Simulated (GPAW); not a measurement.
# Calculated records

**1T-ZrSe2 monolayer: simulated STM images**

The cell holds 3 atoms: 2 Se and 1 Zr. Cell: a = 3.796 Å, b = 3.796 Å, c = 21.162 Å, α = 90.0°, β = 90.0°, γ = 120.0°. Vacuum lies along c.

```xyz
3
Lattice="3.7961 0.0000 0.0000 -1.8980 3.2875 0.0000 0.0000 0.0000 21.1621" Properties=species:S:1:pos:R:3
Se    1.8980    1.0958    9.0000
Zr    0.0000    0.0000   10.5811
Se    0.0000    2.1917   12.1621
```

| Item | Value |
| --- | --- |
| method | GPAW, PAW setups; slab in vacuum (and 1 further level or step) |
| program | GPAW 26.7.0 |
| settings of one run | mode pw, cutoff 400 eV, PBE, k mesh (9, 9), fermi-dirac smearing, smearing width 0.05 eV, nbands 160, dipole on, probe 6.8 Å, height 3.5 Å, vac 9 Å, STM (-1, 1) V |
| cost | 3 runs, 6.8 min in all on 1 thread of Arm Neoverse V2, shared host (the runs of this entry) |
| notes | The images are of Tersoff-Hamann type: an s-wave tip, no tip-sample forces, heights closer than in a microscope. The layer’s cell and atoms come from the relaxation; spin-orbit coupling and temperature are left out. |
| work function, upper and lower face (Fermi level placed in the gap by the smearing) | 5.391 and 5.396 eV |
| ionisation energy from the upper face (highest filled level on the mesh) | 5.62 eV |
| electron affinity from the upper face (lowest empty Kohn-Sham level on the mesh) | 5.10 eV |
| dipole along the normal | 5.2e-4 e Å, near the numerical noise |
| corrugation at -1 V | 0.347 Å |
| corrugation at 1 V | 0.626 Å |

The corrugation at constant current is largest at 1 V, where the tip height varies by 0.63 Å over the cell. Negative sample bias images filled states, positive bias empty ones. The levels nearest the Fermi level on the mesh lie 0.522 eV apart, so the slab is gapped there: the smearing puts the Fermi level inside the gap, and from either face the ionisation energy is the work function plus 0.23 eV. Both are Kohn-Sham levels on the mesh, and semilocal gaps are too small, so the affinity tends to come out too large and the ionisation energy too small.

[Logs are printed without paths, hosts, clocks, repeated set-up lines and the standing remarks that a program may print on its own settings, such as how far it seeks lower states.]

[Hosts, paths, dates, database ids (printed as entryN), source tags and the programs' standing remarks are cut or masked in the printed files.]
